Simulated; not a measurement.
# 1T-PtSeTe monolayer in a perpendicular field, part 2 of 2

Aim: how the 1T-PtSeTe monolayer screens a field along its normal, and what the field does to its bands. A positive field points along +c.

Plane-wave DFT, PBE-D3(BJ), built-in PAW (the session's first sound run).

So far, gap along the path (eV): step 3 (single point, field 0) 0.958; step 5 (field -0.1 V/Å) 0.960; step 6 (field 0.2 V/Å) 0.953; step 7 (field -0.2 V/Å) 0.962; step 8 (field 0.35 V/Å) 0.950.

**9. Response, atoms held (continued)**

The smaller of the gaps on the path and on the k-mesh, counted as 0 under 0.03 eV. Table of gap by applied field:

```tsv
applied field (V/Å)	gap (eV)
-0.200	0.962
-0.100	0.960
0.000	0.958
0.100	0.955
0.200	0.953
0.350	0.950
```

By hand: between -0.1 and 0.1 V/Å the dipole changes by 0.07444 e·Å, a slope of 0.3722 e·Å²/V. A perfect conductor of thickness t has p = ε₀AEt, so t = 180.95 × 0.3722 / 12.812 = 5.26 Å (e/ε₀ = 180.95 V·Å, A in Å²).

The induced dipole is that of a conductor 5.26 Å thick.

**10. With spin-orbit coupling**

This step: plane-wave DFT, PBE, fully relativistic PAW with spin-orbit coupling.

Heavy atoms split their bands by spin-orbit coupling, so this run uses fully relativistic files and two-component states.

Contents of input.yaml:

```yaml
crystal:
  lattice:
    - [3.8462502114, 0.0, 0.0]
    - [-1.9231251057, 3.3309503924, 0.0]
    - [0.0, 0.0, 20.7330977088]
  atoms:
    - { symbol: Te, position: [0.6666666667, 0.3333333333, 0.4340885345] }
    - { symbol: Pt, position: [0.0, 0.0, 0.5030135617] }
    - { symbol: Se, position: [0.3333333333, 0.6666666667, 0.5659114655] }
kpoints:
  mp_grid: { grid: [12, 12, 1] }
  band_path: { path: [[0, 0, 0], [0.12, 0, 0]], npoints: 24 }
hamiltonian:
  xc: pbe
  pseudopotentials: { kind: paw_fr }
magnetization:
  noncollinear: true
  spin_orbit: true
scf:
  occupations: { method: fermi_dirac, width: 0.02585 }
  convergence: { dr2_threshold: 1.0e-09 }
efield:
  axis: 3
  dipole_correction: true
  ramp_position: 0.97
  ramp_width: 0.06
  amplitude: 0
output:
  write_potential: true
  write_density: true
  volumetric_format: npy
```

Command:

```console
$ dft run input.yaml --threads 2 --pin off --max-ram 3072MiB --backend cpu --events-out ev --progress --plain --runs-dir out
```

It took 2.9 min on 2 threads of Arm Neoverse N1, shared host; peak memory 1.4 GiB; 5.3 min of CPU time.

This step gave:

```yaml
dipole_along_the_normal: -0.05674 e·Å
gap_along_the_path: 1.465 eV
smallest_direct_gap_along_the_path: 1.641 eV
step_between_the_vacuum_levels: 0.8014 eV
gap_the_smaller_of_path_and_mesh: 0.6674 eV
```

Electronic bands along the path, in eV, zero at the Fermi level of the run, which the smearing sets inside the gap:

```tsv
point	band 47	band 48	band 49	band 50	band 51	band 52	band 53	band 54
Γ	-0.74	-0.74	-0.31	-0.31	2.03	2.03	2.21	2.21
halfway	-0.80	-0.73	-0.38	-0.37	1.76	1.81	2.06	2.08
end	-0.92	-0.74	-0.50	-0.49	1.15	1.20	1.88	1.91
```

The gap is 0.67 eV. The band edges sampled here don't span that gap, so no ionisation energy or affinity is read off.

**11. Spin splitting near the zone centre, field 0**

This step: plane-wave DFT, PBE, fully relativistic PAW with spin-orbit coupling; spin splitting near the zone centre.

Levels that meet at the zone centre are followed outwards; a split that grows in proportion to k gives the Rashba parameter as ΔE/2k.

Numbers from this step:

```yaml
largest_split_over_2k_that_stays_linear_in_k: 0.8765 eV Å
```

Groups of levels that meet at the zone centre and whose split, tested at two k, grows in proportion to k or stays under 1 meV; groups that fail this test are left out. Spin splitting, by row:

```tsv
level at the first point (eV from the Fermi level)	states	split at k = 0.028 1/A (eV)	split over 2k (eV Å)
-2.288	2	0.0281	0.4966
-1.445	2	0.0496	0.8765
-0.7379	2	0.0142	0.2509
-0.3134	2	1.00e-4	0
2.026	2	0.013	0.2297
```

**12. With spin-orbit coupling, field 0.3 V/Å**

This step: plane-wave DFT, PBE, fully relativistic PAW with spin-orbit coupling.

The same in a field along the normal.

Changes to input.yaml since step 10:

```diff
@@ -26,3 +26,3 @@
   ramp_width: 0.06
-  amplitude: 0
+  amplitude: 0.3
 output:
```

The job ended after 2.9 min (2 threads; peak memory 1.4 GiB).

Numbers from this step:

* dipole along the normal: 0.05528 e·Å
* gap along the path: 1.457 eV
* smallest direct gap along the path: 1.635 eV
* gap, the smaller of path and mesh: 0.6603 eV

The dipole is 0.0553 e·Å, and the gap 0.660 eV.

**13. Spin splitting near the zone centre, field 0.3 V/Å**

This step: plane-wave DFT, PBE, fully relativistic PAW with spin-orbit coupling; spin splitting near the zone centre.

This step gave:

* largest split over 2k that stays linear in k: 0.9719 eV Å

**14. A changed input**

This step: plane-wave DFT, PBE-D3(BJ), built-in PAW.

A run with a changed input: it repeats the earlier run at 0.1 V/Å with efield.amplitude from 0.1 to 0.05 and efield.dipole_correction from true to false.

input.yaml, the sections that differ from step 12:

```yaml
kpoints:
  mp_grid: { grid: [12, 12, 1] }
  band_path:
    path: [[0, 0, 0], [0.5, 0, 0], [0.33333333, 0.33333333, 0], [0, 0, 0]]
    npoints: 16
hamiltonian:
  xc: pbe
  dispersion: d3bj
scf:
  occupations: { method: fermi_dirac, width: 0.02585 }
  convergence: { dr2_threshold: 1.0e-10 }
efield:
  axis: 3
  dipole_correction: false
  ramp_position: 0.97
  ramp_width: 0.06
  amplitude: 0.05
# crystal, output: as in step 12
# magnetization: removed
```

Run time: 33 s. Hardware: 2 threads; peak memory 0.54 GiB.

```tsv
quantity	this run	earlier run	difference
dipole along the normal (e·Å)	-0.05052	-0.01908	-0.031
gap along the path (eV)	0.9572	0.9554	0.0017
smallest direct gap along the path (eV)	1.291	1.287	0.0038
gap on the k-mesh (eV)	0.9647	0.9633	0.0015
```

The applied field differs, and the slope found earlier predicts a dipole of -0.0377 e·Å; this run gives -0.0505 e·Å, 0.013 e·Å less.

With the dipole correction off, the periodic images add a field of their own to the typed one.

These numbers are not those of the isolated slab.

**15. Summary of results**

```yaml
gap_without_field: 0.958 eV
ionisation_energy_upper_face: 5.55 eV
electron_affinity_upper_face: 4.60 eV
step_between_the_vacuum_levels: 0.795 eV
equivalent_conductor_thickness_atoms_held: 5.26 Å
largest_split_over_2k_that_stays_linear_in_k_at_0_v_a: 0.876 eV Å
largest_split_over_2k_that_stays_linear_in_k_at_0p3_v_a: 0.972 eV Å
```

What this shows: The induced dipole equals that of a perfect conductor 5.26 Å thick, while the outer atoms lie 2.73 Å apart; an out-of-plane ε follows only once a thickness t is chosen, by 1 − 1/ε = 5.26 Å / t. The two faces differ: the vacuum level above lies 0.80 eV higher than the one below. The gap stays within 0.01 eV of 0.96 eV over the fields run, up to 0.35 V/Å in size. Semilocal functionals give gaps that are too small, and excitons are not included. The field series itself is without spin-orbit coupling.

[Logs are printed without paths, hosts, clocks, repeated set-up lines and the standing remarks that a program may print on its own settings, such as how far it seeks lower states.]

[Hosts, paths, dates, database ids (printed as entryN), source tags and the programs' standing remarks are cut or masked in the printed files.]

[Maps of the electrostatic potential energy from the program leave out the sawtooth potential of an applied field or a dipole correction, so their vacuum need not be flat; planar profiles and work functions include it.]
